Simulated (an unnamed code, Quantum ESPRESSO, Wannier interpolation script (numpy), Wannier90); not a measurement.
# 1T FeS2 monolayer: intrinsic Hall effects, part 2 of 2

Aim: the intrinsic anomalous Hall and Nernst conductivities of 1T FeS2 monolayer, and how far they are converged.

Quantum ESPRESSO and Wannier90; PBE, plane waves, spinors with spin–orbit coupling; Wannier interpolation.

So far. Step 11 (Interpolation on dense meshes): On the meshes from coarse to fine the spin Hall component z:xy at 100 K reads 0.211, 0.208 and 0.208 (hbar/e) e²/h. The last step changes it by under 1 %, so at the Fermi energy the sum has settled for this model.

**11. Interpolation on dense meshes (continued)**

T = 100 K, mesh [190, 190, 1]. The anomalous Nernst conductivity, xy by shift of the Fermi energy, zero at the neutral filling:

shift of the Fermi energy (eV), anomalous Nernst conductivity, xy (nA/K) and a bar from the least value:
```
    -1.50       0.29 ###################
    -1.40       1.39 ###########################
    -1.30       0.72 ######################
    -1.20      -0.06 ################
    -1.10       0.11 #################
    -1.00       0.21 ##################
    -0.90       0.02 #################
    -0.80       0.02 #################
    -0.65      -0.19 ###############
    -0.55      -1.41 ######
    -0.45       1.83 ##############################
    -0.35       0.14 #################
    -0.25       0.07 #################
    -0.15       0.02 #################
    -0.05       0.17 ##################
     0.00       0.24 ##################
     0.05       0.28 ##################
     0.15      -1.01 #########
     0.25       0.30 ###################
     0.35      -0.01 ################
     0.45      -0.69 ###########
     0.55       0.55 #####################
     0.65      -0.01 ################
     0.80      -0.08 ################
     0.90       0.34 ###################
     1.00       0.01 ################
     1.10      -0.04 ################
     1.20       0.56 #####################
     1.30       0.23 ##################
     1.40       0.46 ####################
     1.50      -2.20
```

Bands and moments of 0 K. Anomalous Nernst conductivity, xy against T:

| T (K) | anomalous Nernst conductivity, xy (nA/K) |
| --- | --- |
| 50 | 0.123 |
| 100 | 0.239 |
| 150 | 0.356 |
| 200 | 0.455 |
| 300 | 0.557 |
| 400 | 0.54 |
| 500 | 0.472 |

T = 100 K, mesh [190, 190, 1]. Table of spin Hall conductivity, z:xy by shift of the Fermi energy, zero at the neutral filling:

| shift of the Fermi energy (eV) | spin Hall conductivity, z:xy ((hbar/e) e²/h) |
| --- | --- |
| -1.50 | 0.272 |
| -1.40 | 0.02 |
| -1.30 | -0.056 |
| -1.20 | -0.03 |
| -1.10 | 0.004 |
| -1.00 | -0.013 |
| -0.90 | -0.011 |
| -0.80 | -0.02 |
| -0.65 | -0.064 |
| -0.55 | -0.286 |
| -0.45 | -0.273 |
| -0.35 | -0.028 |
| -0.25 | 0.015 |
| -0.15 | 0.074 |
| -0.05 | 0.146 |
| 0.00 | 0.208 |
| 0.05 | 0.3 |
| 0.15 | 0.137 |
| 0.25 | 0.102 |
| 0.35 | -0.936 |
| 0.45 | -0.039 |
| 0.55 | 0.012 |
| 0.65 | -0.01 |
| 0.80 | -0.018 |
| 0.90 | -0.03 |
| 1.00 | -0.006 |
| 1.10 | -0.009 |
| 1.20 | -0.089 |
| 1.30 | -0.013 |
| 1.40 | 0.027 |
| 1.50 | 0.076 |

Sign(Ω) log10(1 + |Ω|/Å²), Ω along z of the filled states over k along [1.0, 0.0, 0.0] and k along [0.0, 1.0, 0.0].

Ten even steps from '0' (-0.57) to '9' (1.25), each cell a mean:
```
333333211233333333332000233323
333333333333333332332211122332
333333333333333333332222222233
333333333333333333332222332223
233333333333333333332012232101
023333332333333333333100222200
123333332233332233333321122211
333333333333333333333333333322
333333333336777533333333333333
333333333337999974333333333322
333333332337977797432233333333
333333332234797779732223333333
223333333333479999733333333333
333333333333335777633333333333
323333333333333333333333333333
112221123333332233332233333321
002222001333333233333333333320
101232211233333333333333333332
322233322233333333333333333333
332222222233333333333333333333
233221112233233333333333333333
323332000233333333332112333333
```
Columns: k along [1.0, 0.0, 0.0] from -0.5 to 0.5; rows upwards: k along [0.0, 1.0, 0.0] from -0.5 to 0.5.

**12. Spin Hall conductivity by postw90**

postw90 gives one component by its own formula, as a check of size and sign.

File w.win:

```
(the same file with)
berry = true
berry_task = shc
shc_method = qiao
berry_kmesh = 55 55 1
shc_alpha = 1
shc_beta = 2
shc_gamma = 3
kubo_adpt_smr = false
kubo_smr_fixed_en_width = 0.05
fermi_energy_min = -1.2374
fermi_energy_max = 0.7626
fermi_energy_step = 0.1
```

Launch:

```sh
$ OMP_NUM_THREADS=1 mpirun -n 4 postw90.x w > shc.out
```

T = 0 K, mesh [55, 55, 1]. Table of spin Hall conductivity, z:xy by shift of the Fermi energy, zero at the Fermi energy typed for the model:

| shift of the Fermi energy (eV) | spin Hall conductivity, z:xy ((hbar/e) e²/h) |
| --- | --- |
| -1.000 | -0.038 |
| -0.900 | -0.015 |
| -0.800 | -0.024 |
| -0.700 | -0.043 |
| -0.600 | -0.077 |
| -0.500 | -0.324 |
| -0.400 | -0.066 |
| -0.300 | -0.012 |
| -0.200 | 0.033 |
| -0.100 | 0.089 |
| 0.000 | 0.179 |
| 0.100 | 0.314 |
| 0.200 | 0.037 |
| 0.300 | -0.016 |
| 0.400 | -0.374 |
| 0.500 | 0.217 |
| 0.600 | -0.006 |
| 0.700 | -0.008 |
| 0.800 | -0.011 |
| 0.900 | -0.027 |
| 1.000 | -0.004 |

The scan is centred on the Fermi energy typed for the model. At zero temperature and on this coarse mesh it is a rough check: at zero shift it gives 0.179 against 0.208 from the script's dense sum.

**13. A check by hand**

The log gives -100.1 S/cm for a cell 15.74 Å high. A sheet's conductance is that value times the height: -100.1 S/cm × 15.74×10⁻⁸ cm = -1.575×10⁻⁵ S. One quantum is e²/h = 3.874×10⁻⁵ S, so the sheet carries -0.407 e²/h, whatever the vacuum.

**14. Summary of results**

| Property | Result |
| --- | --- |
| state | ferromagnetic |
| anomalous Hall conductivity at 100 K, σ_xy | -0.407 e²/h |
| anomalous Nernst conductivity at 100 K, α_xy | 0.24 nA/K |
| spin Hall conductivity z:xy (spin:current,field) at 100 K | 0.208 (hbar/e) e²/h |
| Wannier functions | 28, miss along the path 10 meV r.m.s. near the Fermi energy |

What this shows: At 100 K the intrinsic Hall conductivity of the sheet is -0.407 e²/h. The spin Hall conductivity z:xy is 0.208 (hbar/e) e²/h. A shift of the Fermi energy by ±0.1 eV moves the largest component between -0.605 and -0.225 e²/h, so doping, disorder or another functional can change it much. The curvature on the map reaches about 44 Å². In the results only the spin Hall component with the spin along the moments is given; where spin–orbit splittings are small, it also hangs on the damping of close pairs (0.02 eV here). Only the intrinsic part is computed; wherever there are carriers, scattering adds side-jump and skew parts of either sign. The typed magnetic state was kept; it was not shown to be the lowest, and a real sample may order otherwise.

[Logs and program files are shortened in this print: banners, set-up blocks, solver, clock and traceback lines can be left out without a mark of their own.]

[Logs are printed without paths, hosts, clocks, repeated set-up lines and the standing remarks that a program may print on its own settings, such as how far it seeks lower states.]

[Hosts, paths, dates, database ids (printed as entryN), source tags and the programs' standing remarks are cut or masked in the printed files.]

[Where a cell is said to come from a database of computed structures, the database is the Materials Project.]

[Lattice constants of own cells that a recipe calls measured were typed without a cited source.]

[This study's Quantum ESPRESSO runs used version 7.5.]
